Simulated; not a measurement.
## Ag(111) / 5.0 Å vacuum / Ti(0001) under bias

Do two unlike metals across vacuum rectify? Test case: Ag(111) / 5.0 Å vacuum / Ti(0001).

Main program and level: unnamed code; plane-wave DFT, LDA, PAW files; density and current solved under bias between two reservoirs (Landauer), atoms on ideal sites.

## (1) Starting point

The cell holds 22 atoms: 11 Ag and 11 Ti. Cell: a = 2.889 Å, b = 2.889 Å, c = 67.015 Å, α = 90.0°, β = 90.0°, γ = 120.0°. It derives from Ag and Ti. Regions: left lead, 11 atoms (11 Ag); right lead, 11 atoms (11 Ti). Vacuum lies along c.

## (2) The bias sweep

The density is solved on a 8×8 mesh with one point along the slab's normal, since vacuum closes the cell; the transmission takes a finer 16×16 mesh, because tunnelling weighs small parts of the zone. The current is taken at 300 K, and the energy step of 0.036 eV resolves that Fermi function; the density is filled with the wider smearing of 0.1 eV, which the coarser mesh needs. The outer part of each lead acts as a reservoir. Both signs of the bias are run because the two electrodes differ.

The input, input.yaml:

```yaml
crystal:
  lattice:
    - [2.8893797293, 0.0, 0.0]
    - [-1.4446898646, 2.5022762467, 0.0]
    - [0.0, 0.0, 67.0151404069]
  atoms:
    - { symbol: Ag, position: [0.0, 0.0, 0.1044540078] }
    - { symbol: Ag, position: [0.3333333333, 0.6666666667, 0.1396575253] }
    - { symbol: Ag, position: [0.6666666667, 0.3333333333, 0.1748610429] }
    - { symbol: Ag, position: [0.0, 0.0, 0.2100645604] }
    - { symbol: Ag, position: [0.3333333333, 0.6666666667, 0.2452680779] }
    - { symbol: Ag, position: [0.6666666667, 0.3333333333, 0.2804715955] }
    - { symbol: Ag, position: [0.0, 0.0, 0.315675113] }
    - { symbol: Ag, position: [0.3333333333, 0.6666666667, 0.3508786305] }
    - { symbol: Ag, position: [0.6666666667, 0.3333333333, 0.386082148] }
    - { symbol: Ag, position: [0.0, 0.0, 0.4212856656] }
    - { symbol: Ag, position: [0.3333333333, 0.6666666667, 0.4564891831] }
    - { symbol: Ti, position: [0.3333333333, 0.6666666667, 0.5310991887] }
    - { symbol: Ti, position: [0.6666666667, 0.3333333333, 0.567543869] }
    - { symbol: Ti, position: [0.3333333333, 0.6666666667, 0.6039885494] }
    - { symbol: Ti, position: [0.6666666667, 0.3333333333, 0.6404332297] }
    - { symbol: Ti, position: [0.3333333333, 0.6666666667, 0.6768779101] }
    - { symbol: Ti, position: [0.6666666667, 0.3333333333, 0.7133225904] }
    - { symbol: Ti, position: [0.3333333333, 0.6666666667, 0.7497672708] }
    - { symbol: Ti, position: [0.6666666667, 0.3333333333, 0.7862119511] }
    - { symbol: Ti, position: [0.3333333333, 0.6666666667, 0.8226566315] }
    - { symbol: Ti, position: [0.6666666667, 0.3333333333, 0.8591013118] }
    - { symbol: Ti, position: [0.3333333333, 0.6666666667, 0.8955459922] }
kpoints:
  mp_grid: { grid: [8, 8, 1] }
hamiltonian:
  xc: lda
scf:
  occupations: { method: fermi_dirac, width: 0.1 }
  max_iter: 80
output:
  current_voltage:
    leads: [[4, 5], [15, 17]]
    bias: [0.3, -0.3, 0.6, -0.6]
    kmesh: [16, 16]
    de: 0.036
    electrode_ends: [10, 11]
  write_potential: true
  write_density: true
  volumetric_format: npy
  elf: true
```

Run with:

```bash
$ dft run input.yaml --threads 4 --pin off --max-ram 15360MiB --backend cpu --events-out ev --progress --plain --runs-dir out
```

Numbers of over 12 decimals in the logs are rounded to 6 here.

The log of the run:

```text
Engine: dft, aarch64-unknown-linux-gnu
Pseudopotentials: kind: paw
Pseudopotential: Ag, paw, valence charge 19, recommended cutoff 420 eV (normal), Ag.paw
Pseudopotential: Ti, paw, valence charge 12, recommended cutoff 420 eV (normal), Ti.paw
Functional definition: SPW92
  exchange = slater_x
  correlation = pw_c
Crystal: 22 atoms, lattice volume = 484.521 Å³
Basis set: ecut = 420 eV, 9439 PW (Γ)
Bands: 205, of which v1, the nominal top of the filled ones, is band 171 counted from 1 (170 counted from 0)
Symmetry: 6 space group operations
Space group: P3m1 (ITA 156), of the structure as read, at distance tolerance 7.9e-5 Å
k-points: 10 of 64 (time reversal used)
Non-local potential: Ag, projectors of the file, l = 0: 3, l = 1: 2, l = 2: 2, l = 3: 1
Non-local potential: Ti, projectors of the file, l = 0: 3, l = 1: 2, l = 2: 3, l = 3: 1
PAW form: soft (Blöchl's): semilocal exchange-correlation on the pseudo side does not see the compensation charge
PAW frozen core: Ag, regenerated for the run's functional, and the local potential with it (the file was generated under x = pbe(κ = 0.804, μ = 0.219515), c = pbe(β = 0.066725))
PAW frozen core: Ti, regenerated for the run's functional, and the local potential with it (the file was generated under x = pbe(κ = 0.804, μ = 0.219515), c = pbe(β = 0.066725))
PAW one-centre angular grid: Ag, 590 points (default); XC on 64 Gauss nodes
PAW one-centre angular grid: Ti, 590 points (default); XC on 64 Gauss nodes
Initial density: superposition of atomic densities (neutral atoms: chi_scale 0, normalization atom), corrected by the library's trained network
Initial wavefunctions: pseudopotential atomic-orbital guess
Functional: x = slater, c = lda
SCF iter   1: F=—  HF=-108989.267878 eV  |F-HF|=—  |Δ(HF+E_count)|=         —  Δρ=1.42e-2  dr2=4.63e1  ethr=1.77e-3  ⟨swp⟩=5.5  Hψ=6725  notcnv=0
preconditioner: auto → LDOS  [metal: Δε(μ)=0.024 eV  Ē_g=5.105 eV  σ=0.100 eV  W_gap=0.06  n_scr=120 (ndim 8)  ℏωp=21.7 eV  f_vac=0.191  D(μ)=19.75/eV (n_scr^D=194)  β→1.0]
SCF iter   2: F=—  HF=-108989.187869 eV  |F-HF|=—  |Δ(HF+E_count)|=   8.00e-2  Δρ=1.29e-2  dr2=1.08e0  ethr=1.77e-3  ⟨swp⟩=2.0  Hψ=3482  notcnv=0  defer=7
SCF iter   3: F=—  HF=-108988.982451 eV  |F-HF|=—  |Δ(HF+E_count)|=   2.05e-1  Δρ=1.06e-3  dr2=7.38e-2  ethr=3.16e-4  ⟨swp⟩=2.0  Hψ=3098  notcnv=0  defer=11
SCF iter   4: F=—  HF=-108988.981312 eV  |F-HF|=—  |Δ(HF+E_count)|=   1.14e-3  Δρ=3.71e-4  dr2=6.28e-3  ethr=2.17e-5  ⟨swp⟩=1.7  Hψ=2594  notcnv=0  defer=5
SCF iter   5: F=—  HF=-108988.981525 eV  |F-HF|=—  |Δ(HF+E_count)|=   2.13e-4  Δρ=1.60e-4  dr2=9.17e-4  ethr=1.84e-6  ⟨swp⟩=2.3  Hψ=2858  notcnv=0  defer=5
SCF iter   6: F=—  HF=-108988.981533 eV  |F-HF|=—  |Δ(HF+E_count)|=   7.80e-6  Δρ=6.90e-5  dr2=1.09e-4  ethr=2.69e-7  ⟨swp⟩=1.6  Hψ=2252  notcnv=0  defer=5
SCF iter   7: F=—  HF=-108988.981603 eV  |F-HF|=—  |Δ(HF+E_count)|=   7.01e-5  Δρ=3.01e-5  dr2=4.88e-6  ethr=3.20e-8  ⟨swp⟩=2.0  Hψ=2847  notcnv=0  defer=5
SCF iter   8: F=—  HF=-108988.981777 eV  |F-HF|=—  |Δ(HF+E_count)|=   1.74e-4  Δρ=1.26e-5  dr2=1.08e-6  ethr=1.43e-9  ⟨swp⟩=2.3  Hψ=3770  notcnv=0  defer=2
SCF iter   9: F=—  HF=-108988.981777 eV  |F-HF|=—  |Δ(HF+E_count)|=   6.63e-8  Δρ=4.80e-6  dr2=2.00e-7  ethr=3.17e-10  ⟨swp⟩=2.2  Hψ=3309  notcnv=0  defer=2
SCF iter  10: F=-108988.981777 eV  HF=-108988.981777 eV  |F-HF|=1.16e-8  |Δ(HF+E_count)|=   3.83e-8  Δρ=2.16e-6  dr2=3.15e-8  ethr=2.93e-11  ⟨swp⟩=6.6  Hψ=5084  notcnv=0
SCF 1 converged in 10 iterations: F = -108988.981777 eV  dr2 = 3.15e-8
  greatest PAW one-centre occupation: 1.002 electrons in one spin orbital (limit 2), on the Ag atom at site 8 (counted from 0), in its partial waves of l = 0
bias +0 V, iteration  1: dr2 1.36e-1 eV, mean Fermi level 10.6959 eV
bias +0 V, iteration  2: dr2 1.34e-3 eV, mean Fermi level 10.6972 eV
bias +0 V, iteration  3: dr2 5.77e-4 eV, mean Fermi level 10.6988 eV
bias +0 V, iteration  4: dr2 5.49e-5 eV, mean Fermi level 10.6993 eV
bias +0 V, iteration  5: dr2 3.29e-6 eV, mean Fermi level 10.6996 eV
bias +0 V, iteration  6: dr2 3.82e-7 eV, mean Fermi level 10.6999 eV
bias +0 V, iteration  7: dr2 4.47e-8 eV, mean Fermi level 10.7000 eV
bias +0.3 V, iteration  1: dr2 6.01e1 eV, mean Fermi level 10.7900 eV
bias +0.3 V, iteration  2: dr2 8.05e0 eV, mean Fermi level 10.7335 eV
bias +0.3 V, iteration  3: dr2 1.66e-3 eV, mean Fermi level 10.7039 eV
bias +0.3 V, iteration  4: dr2 1.76e-4 eV, mean Fermi level 10.7036 eV
bias +0.3 V, iteration  5: dr2 1.11e-4 eV, mean Fermi level 10.7035 eV
bias +0.3 V, iteration  6: dr2 1.78e-5 eV, mean Fermi level 10.7034 eV
bias +0.3 V, iteration  7: dr2 5.90e-7 eV, mean Fermi level 10.7033 eV
bias +0.3 V, iteration  8: dr2 3.14e-7 eV, mean Fermi level 10.7033 eV
bias +0.3 V, iteration  9: dr2 5.93e-8 eV, mean Fermi level 10.7033 eV
bias -0.3 V, iteration  1: dr2 9.74e-2 eV, mean Fermi level 10.6966 eV
bias -0.3 V, iteration  2: dr2 2.56e-2 eV, mean Fermi level 10.6996 eV
bias -0.3 V, iteration  3: dr2 5.58e-3 eV, mean Fermi level 10.6991 eV
bias -0.3 V, iteration  4: dr2 7.33e-4 eV, mean Fermi level 10.6985 eV
bias -0.3 V, iteration  5: dr2 3.56e-5 eV, mean Fermi level 10.6984 eV
bias -0.3 V, iteration  6: dr2 6.11e-7 eV, mean Fermi level 10.6984 eV
bias -0.3 V, iteration  7: dr2 9.80e-7 eV, mean Fermi level 10.6984 eV
bias -0.3 V, iteration  8: dr2 3.43e-7 eV, mean Fermi level 10.6984 eV
[...]
bias -0.6 V, iteration  2: dr2 3.52e-2 eV, mean Fermi level 10.6968 eV
bias -0.6 V, iteration  3: dr2 3.05e-4 eV, mean Fermi level 10.6974 eV
bias -0.6 V, iteration  4: dr2 2.38e-3 eV, mean Fermi level 10.6961 eV
bias -0.6 V, iteration  5: dr2 2.64e-5 eV, mean Fermi level 10.6968 eV
bias -0.6 V, iteration  6: dr2 1.95e-5 eV, mean Fermi level 10.6970 eV
bias -0.6 V, iteration  7: dr2 8.49e-7 eV, mean Fermi level 10.6970 eV
bias -0.6 V, iteration  8: dr2 3.11e-7 eV, mean Fermi level 10.6970 eV
bias -0.6 V, iteration  9: dr2 5.52e-9 eV, mean Fermi level 10.6970 eV
transmission: 93 of 930 steps passed
transmission: 186 of 930 steps passed
[...]
transmission: 930 of 930 steps passed
WARN: The output density's exchange-correlation potential varies sharply where the density is thin. Do not read a vacuum level from v_tot or v_xc, or from such a field of the output density. On a cell that repeats whose density bears no net charge and no dipole along the vacuum's axis use v_es (v_loc + v_h of the components); under efield.dipole_correction with no amplitude use v_es + v_field, which holds any externa [...]
SCF converged after 10 iterations
Free energy (F): -108988.981777 eV
Harris-Foulkes:  -108988.981777 eV  (|F-HF|=1.16e-8)
Internal energy: -108988.277997 eV  (E = F + TS)
E sigma→0 (E₀):  -108988.629887 eV
Entropy (-TS):   -0.703779 eV (-31.990 meV/atom)
Fermi energy:    10.695954 eV
--- Per-component energies (eV) ---
  E_band       = -5975.049094
  E_kinetic    = 8785.610734
  E_local      = -755763.290227  (includes V_loc(G=0)·N_el)
  E_nonlocal   = 1087.167561
  E_hartree    = 375128.060334
  E_xc         = -3074.727613
  E_vxc        = -3906.847556  (∫ρ·V_xc dr)
  E_paw        = -52462.131226  (= ΣΔE_a)
  E_vpaw       = -6433.799423  (= ΣTr[D̂ρ^β])
  E_aug_tail   = 0.004014  (compensation charges beyond the density's cutoff)
  E_ewald      = 317299.470089
  E_core_change = 11.558336  (= ΣΔE_core)
  E_smearing   = -0.703779  (= −TS)
  E_closure    = -0.000000  (closes the sum)
  Σ components = -108988.981777   (vs F -108988.981777, Δ=0.00e0)
--- Band table (eV; the first three rows and the last of 10) ---
  k-point 0: bands = [... 167 lower, 10.5763, 10.5910, 10.6763, 10.7080, 10.8528, 10.8594, 10.9981, 11.0073, ... 30 higher]
  k-point 1: bands = [... 167 lower, 10.3977, 10.4829, 10.6137, 10.6934, 10.7506, 10.8893, 10.9656, 10.9845, ... 30 higher]
  k-point 2: bands = [... 167 lower, 10.2216, 10.3759, 10.4669, 10.5254, 10.5284, 10.6744, 10.7073, 10.8706, ... 30 higher]
  k-point 9: bands = [... 167 lower, 10.6519, 10.8005, 10.8009, 10.9019, 10.9085, 10.9601, 10.9723, 10.9774, ... 30 higher]
--- Current–voltage curve ---
  leads      : [4, 5] from 7.00 to 30.59 and [15, 17] from 35.59 to 60.02 Å, reservoirs outside 22.01 and 44.47
  electrodes : end at 30.59 and 35.59 Å
  density    : 264 bands, filled at a thermal energy of 1.000e-1 eV; current at 300 K
  bias (V)   current (A)   every other point   every other energy   edges, levels   drop (V)   electrons moved   misfit (meV)   iterations
        +0      0.0000e0            0.0000e0             0.0000e0        0.0000e0     +0.000            0.00e0           46.2   7
      +0.3     2.5575e-6           2.1976e-6            2.5600e-6      8.4757e-10     +0.271           2.20e-3           49.5   9
      -0.3    -2.7605e-6          -2.3027e-6           -2.7638e-6       1.4509e-9     -0.267          -1.96e-3           45.0   10
      +0.6     5.1826e-6           4.7336e-6            5.1803e-6       8.1364e-8     +0.550           5.46e-3           52.5   9
      -0.6    -6.0667e-6          -6.0247e-6           -6.0778e-6       4.0851e-9     -0.526          -4.43e-3           43.1   9
  At 0 V the conductance is 6.5230e-6 S, 9.0221e13 S/m².
```

Wall time 13 min (4 threads of Arm Neoverse V1, shared host); peak memory 3.5 GiB.

Numbers from this step:

```
free energy                               : -108988.9818 eV
energy at zero smearing                   : -108988.6299 eV
Fermi energy                              : 10.70 eV
conductance at 0 V                        : 9.02e13 S/m²
conductance at 0 V per cell               : 0.08419 G₀
current at 0.3 V                          : 2.56e-6 A
voltage drop at 0.3 V                     : 0.2706 V
current at -0.3 V                         : -2.76e-6 A
voltage drop at -0.3 V                    : -0.2671 V
current at 0.6 V                          : 5.18e-6 A
voltage drop at 0.6 V                     : 0.5496 V
current at -0.6 V                         : -6.07e-6 A
voltage drop at -0.6 V                    : -0.5259 V
cell area                                 : 7.230 Å²
I/V at the lowest positive bias, per cell : 0.1100 G₀
```

Cell area 7.230 Å². Current through one cell, I against bias:

| bias (V) | current through one cell, I (μA) |
| --- | --- |
| -0.600 | -6.07 |
| -0.300 | -2.76 |
| 0.000 | 0 |
| 0.300 | 2.56 |
| 0.600 | 5.18 |

Curves for up to five of the biases; the window between the two Fermi levels is ±V/2. Table of transmission per spin, zone mean by energy, zero at the mean Fermi level; read off at these points:

| energy (eV) | 0 V | 0.3 V | -0.3 V | 0.6 V | -0.6 V |
| --- | --- | --- | --- | --- | --- |
| -0.576 | - | - | - | 0.115 | 0.0894 |
| -0.504 | - | - | - | 0.134 | 0.103 |
| -0.468 | - | - | - | 0.136 | 0.109 |
| -0.396 | - | 0.142 | 0.121 | 0.143 | 0.122 |
| -0.360 | - | 0.146 | 0.123 | 0.129 | 0.127 |
| -0.288 | 0.117 | 0.147 | 0.134 | 0.113 | 0.142 |
| -0.252 | 0.157 | 0.143 | 0.151 | 0.109 | 0.142 |
| -0.216 | 0.154 | 0.127 | 0.159 | 0.108 | 0.147 |
| -0.180 | 0.148 | 0.123 | 0.164 | 0.107 | 0.142 |
| -0.108 | 0.136 | 0.101 | 0.152 | 0.129 | 0.175 |
| -0.072 | 0.114 | 0.0989 | 0.135 | 0.127 | 0.153 |
| 0.000 | 0.0756 | 0.100 | 0.129 | 0.109 | 0.166 |
| 0.072 | 0.0729 | 0.129 | 0.0976 | 0.101 | 0.120 |
| 0.108 | 0.0830 | 0.101 | 0.0859 | 0.100 | 0.124 |
| 0.180 | 0.130 | 0.105 | 0.0640 | 0.102 | 0.0938 |
| 0.216 | 0.145 | 0.104 | 0.0651 | 0.112 | 0.0882 |
| 0.288 | 0.115 | 0.107 | 0.0999 | 0.106 | 0.0559 |
| 0.360 | - | 0.121 | 0.138 | 0.129 | 0.0620 |
| 0.396 | - | 0.125 | 0.0938 | 0.107 | 0.0700 |
| 0.468 | - | - | - | 0.0973 | 0.118 |
| 0.504 | - | - | - | 0.0862 | 0.0967 |
| 0.576 | - | - | - | 0.0803 | 0.111 |

Open channels of the leads at 0 V, zone mean against energy, zero at the Fermi level:

| energy (eV) | channels left | channels right |
| --- | --- | --- |
| -0.288 | 0.832 | 0.410 |
| -0.252 | 0.832 | 0.492 |
| -0.216 | 0.832 | 0.492 |
| -0.180 | 0.832 | 0.523 |
| -0.144 | 0.832 | 0.570 |
| -0.108 | 0.832 | 0.566 |
| -0.072 | 0.832 | 0.594 |
| -0.036 | 0.809 | 0.641 |
| 0.000 | 0.809 | 0.523 |
| 0.036 | 0.809 | 0.523 |
| 0.072 | 0.809 | 0.711 |
| 0.108 | 0.809 | 0.898 |
| 0.144 | 0.809 | 0.992 |
| 0.180 | 0.809 | 1.20 |
| 0.216 | 0.809 | 1.18 |
| 0.252 | 0.809 | 1.06 |
| 0.288 | 0.809 | 1.13 |

Table of Hartree potential energy less that at 0 V, planar mean by z:

| z (Å) | 0.3 V (eV) | -0.3 V (eV) | 0.6 V (eV) | -0.6 V (eV) |
| --- | --- | --- | --- | --- |
| 0.0 | -0.00323 | 0.00712 | -0.00783 | 0.0186 |
| 2.5 | 0.0721 | -0.0681 | 0.143 | -0.129 |
| 5.0 | 0.142 | -0.138 | 0.283 | -0.268 |
| 7.5 | 0.153 | -0.151 | 0.307 | -0.301 |
| 10.0 | 0.151 | -0.149 | 0.303 | -0.297 |
| 12.5 | 0.147 | -0.145 | 0.297 | -0.288 |
| 15.0 | 0.144 | -0.141 | 0.293 | -0.280 |
| 17.5 | 0.138 | -0.133 | 0.283 | -0.265 |
| 20.0 | 0.138 | -0.133 | 0.284 | -0.265 |
| 22.5 | 0.138 | -0.134 | 0.283 | -0.266 |
| 25.0 | 0.134 | -0.133 | 0.276 | -0.265 |
| 27.5 | 0.140 | -0.140 | 0.287 | -0.281 |
| 30.0 | 0.127 | -0.129 | 0.261 | -0.262 |
| 32.5 | 0.0455 | -0.0713 | 0.0681 | -0.152 |
| 35.0 | -0.122 | 0.112 | -0.263 | 0.236 |
| 37.5 | -0.122 | 0.117 | -0.248 | 0.234 |
| 40.0 | -0.133 | 0.132 | -0.265 | 0.256 |
| 42.5 | -0.132 | 0.133 | -0.265 | 0.261 |
| 45.0 | -0.134 | 0.136 | -0.267 | 0.267 |
| 47.5 | -0.137 | 0.140 | -0.272 | 0.278 |
| 50.0 | -0.141 | 0.143 | -0.281 | 0.286 |
| 52.5 | -0.144 | 0.146 | -0.288 | 0.293 |
| 55.0 | -0.146 | 0.148 | -0.291 | 0.296 |
| 57.5 | -0.146 | 0.148 | -0.292 | 0.297 |
| 60.0 | -0.146 | 0.148 | -0.291 | 0.297 |
| 62.5 | -0.135 | 0.138 | -0.272 | 0.276 |
| 65.0 | -0.0640 | 0.0676 | -0.129 | 0.138 |

ELF in the ca plane at fractional y = 0.667, with atoms of Ag and Ti within 0.2 Å of it. It is the smooth field of the valence electrons, not physical close to the nuclei.

Values, 5 rows by 16 columns, each cell a mean:
```
0.27 0.27 0.20 0.33 0.17 0.18 0.16 0.08 0.15 0.39 0.23 0.36 0.19 0.21 0.36 0.22
0.22 0.23 0.18 0.26 0.17 0.27 0.20 0.08 0.12 0.21 0.23 0.25 0.19 0.18 0.25 0.23
0.18 0.17 0.16 0.18 0.22 0.60 0.37 0.09 0.07 0.14 0.50 0.34 0.50 0.46 0.32 0.51
0.19 0.17 0.16 0.18 0.24 0.68 0.41 0.10 0.06 0.16 0.40 0.37 0.61 0.59 0.37 0.39
0.20 0.20 0.17 0.21 0.18 0.38 0.25 0.09 0.10 0.14 0.37 0.24 0.25 0.21 0.23 0.38
```
Columns run along c (16.0 Å, from fractional 0.37 to 0.61 of the cell), rows up along a (2.9 Å). Atoms in or near the plane, at fractional coordinates: Ag at (0.46, 0.33), Ti at (0.53, 0.33), Ti at (0.60, 0.33).

Valence density in the ca plane at fractional y = 0.667, with atoms of Ag and Ti within 0.2 Å of it. It is the smooth field of the valence electrons, not physical close to the nuclei.

Ten steps, logarithmic in the rise over the least value, from '0' (0 e/Å³) to '9' (17 e/Å³), each cell a mean:
```
23442112443211121100000000011111112332111111
23443112443211111100000000011111112332111111
12332112332112343210000000012321111221111232
11221111121113677520000000136652111111113566
11111001111125899620000000158874111111114788
11111001111125899730000000158874111111124788
11111111111114787520000000146752111111113676
12332112232112344210000000013321111221111233
```
Columns run along c (16.0 Å, from fractional 0.37 to 0.61 of the cell), rows up along a (2.9 Å). Atoms in or near the plane, at fractional coordinates: Ag at (0.46, 0.33), Ti at (0.53, 0.33), Ti at (0.60, 0.33).

Electrostatic potential energy in the ca plane at fractional y = 0.667, with atoms of Ag and Ti within 0.2 Å of it. With pseudopotentials it is smooth inside the atoms' cores, unlike the true potential.

Ten even steps from '0' (-28 eV) to '9' (15 eV), each cell a mean:
```
86457887546899988999999999988889986447899888
86457887546899988999999999988889986446899888
97678998767898656899999999876568987667888656
99889999888986212489999999741126898888985211
99999999999984000279999998620004899999973000
99999999999984000279999998620004899999973000
99889999889986211489999999741025898888985201
98778998778898655799999999875468888778888645
```
Columns run along c (16.0 Å, from fractional 0.37 to 0.61 of the cell; values clipped at the 3rd and 97th percentile), rows up along a (2.9 Å). Atoms in or near the plane, at fractional coordinates: Ag at (0.46, 0.33), Ti at (0.53, 0.33), Ti at (0.60, 0.33).

The biased cycles converged, and the potential of a lead differs from one period to the next by at most 52 meV, more than the few hundredths of an eV wanted.

By hand: at 0.6 V the transmission averages 0.110 per spin between −V/2 and V/2, so I ≈ G0 T V = 7.748×10⁻⁵ S × 0.110 × 0.6 V = 5.1e-6 A, against 5.2e-6 A from the program's sum.

## (3) Differences of the sweep

This step: plane-wave DFT, LDA, PAW files; density and current solved under bias between two reservoirs (Landauer), differences of the sweep.

dI/dV by differences against bias:

| bias (V) | dI/dV by differences (G0 a cell) |
| --- | --- |
| -0.450 | 0.142 |
| -0.150 | 0.119 |
| 0.150 | 0.110 |
| 0.450 | 0.113 |

Rectification, by row:

| \|V\| (V) | I(+V) / \|I(-V)\| |
| --- | --- |
| 0.3 | 0.9265 |
| 0.6 | 0.8543 |

## (4) Results

- conductance at 0 V: 9.0e13 S/m²
- current density at -0.6 V: -8.39e13 A/m²
- current density at -0.3 V: -3.82e13 A/m²
- current density at 0.3 V: 3.54e13 A/m²
- current density at 0.6 V: 7.17e13 A/m²
- voltage drop at 0.6 V: 0.550 V

The junction passes 7.2e13 A/m² at 0.6 V and has a conductance of 9.0e13 S/m² at 0 V. With 0.084 G0 per surface cell the junction lies between tunnelling and contact. 91.6 % of the bias falls between the cuts in the two leads at 0.6 V, the rest at the reservoirs. From 0.3 to 0.6 V in size, I/V changes by a factor of 1.0 on the positive branch (near linear) and 1.1 on the negative one (near linear). The conductance at 0 V is 0.77 times I/V at 0.3 V: the 0 V transmission averaged over the window of ±0.15 eV, 0.098, gives about that, though the curve under bias need not be the same point by point. At ±0.6 V the current is 1.2 times larger when the upper lead has the higher Fermi level, and the half mesh gives the same sense (1.3). The leads' potential fails to repeat by up to 52 meV, more than the few hundredths of an eV wanted. On every other k-point the current differs by up to 17 % (at -0.3 V), so the mesh isn't converged. Ti(0001) is compressed by 2.1 % in plane to fit Ag(111), at its own atomic volume.

[Logs are printed without paths, hosts, clocks, repeated set-up lines and the standing remarks that a program may print on its own settings, such as how far it seeks lower states.]

[Hosts, paths, dates, database ids (printed as entryN), source tags and the programs' standing remarks are cut or masked in the printed files.]
